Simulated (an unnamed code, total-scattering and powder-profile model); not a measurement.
## The PDF of Cu2Ge2Ru

Space group P-3m1 (no. 164), a = 4.0145 Å, c = 5.2288 Å.

```csv
site,atom,x,y,z
1b,Ru,0,0,1/2
2d,Ge,2/3,1/3,0.7249
2d,Cu,2/3,1/3,0.2066
```

The structure is made up (other elements in a known structure type) and was relaxed with DFT (PBEsol) in that symmetry; it need not be stable.

G(r) = 4πr[ρ(r) − ρ₀] is calculated in real space: each pair gives a Gaussian of variance (Ui + Uj)(1 − δ₂/r² + Qbroad²r²) and weight bi bj/⟨b⟩², damped by exp(−(Qdamp r)²/2) and cut at Qmax. Settings: X-ray weights (bi = Z), Uiso Ru 0.0055, Ge 0.0074, Cu 0.0065 Å², Qmax 30 Å⁻¹, Qdamp 0.045 Å⁻¹, Qbroad 0.01 Å⁻¹, δ₂ 2 Å², r up to 20.0 Å.

Q: Where are the maxima of G(r), and which pairs make the first ones?

| maximum (Å) | G (Å⁻²) | heaviest pairs near it |
| --- | --- | --- |
| 2.64 | 4.9 | Ru–Ge 2.599 Å, 6 per Ru on average; Ge–Cu 2.345 to 2.711 Å, 5 per Ge on average |
| 3.23 | -0.8 | Ge–Ge 3.302 Å, 3 per Ge on average; Cu–Cu 3.168 Å, 3 per Cu on average |
| 4.00 | 2.6 | Ge–Ge 4.014 Å, 6 per Ge on average; Ru–Ru 4.014 Å, 6 per Ru on average; Cu–Cu 4.014 Å, 6 per Cu on average |

Weights bi bj/⟨b⟩² an atom pair: Ru–Ru 1.76, Ru–Ge 1.28, Ru–Cu 1.16, Ge–Ge 0.93, Ge–Cu 0.84, Cu–Cu 0.76.

Further pairs under 3.3 Å, not among the heaviest above: Ru–Cu 2.780 Å, 6 per Ru.

Maxima of clear prominence from the shortest distance on, r in Å (G in Å⁻²): 2.64 (4.9), 3.23 (-0.8), 4.00 (2.6), 4.77 (7.0), 5.25 (-1.4), 6.23 (3.9), 6.60 (4.1), 7.32 (1.1), 7.94 (-1.3), 8.46 (3.9), 8.71 (3.8), 9.22 (0.3), 9.58 (1.1), 10.17 (0.9), 10.83 (2.1), 11.17 (2.2), 11.84 (3.2), 12.35 (2.0), 13.14 (6.5), 14.83 (4.3), 15.37 (3.7), 16.32 (2.0), 16.80 (2.9), 17.67 (1.8), 18.27 (0.8), 19.10 (6.2).

The run (unnamed code, cell relaxation, PBEsol, spin-polarised, Cu2Ge2Ru, 5 atoms, k-mesh 8×8×5, cutoff 420 eV) took 66 s on 4 threads of Arm Neoverse V1, shared host.

[Logs are printed without paths, hosts, clocks, repeated set-up lines and the standing remarks that a program may print on its own settings, such as how far it seeks lower states.]

[A formula made up here can match a known compound.]
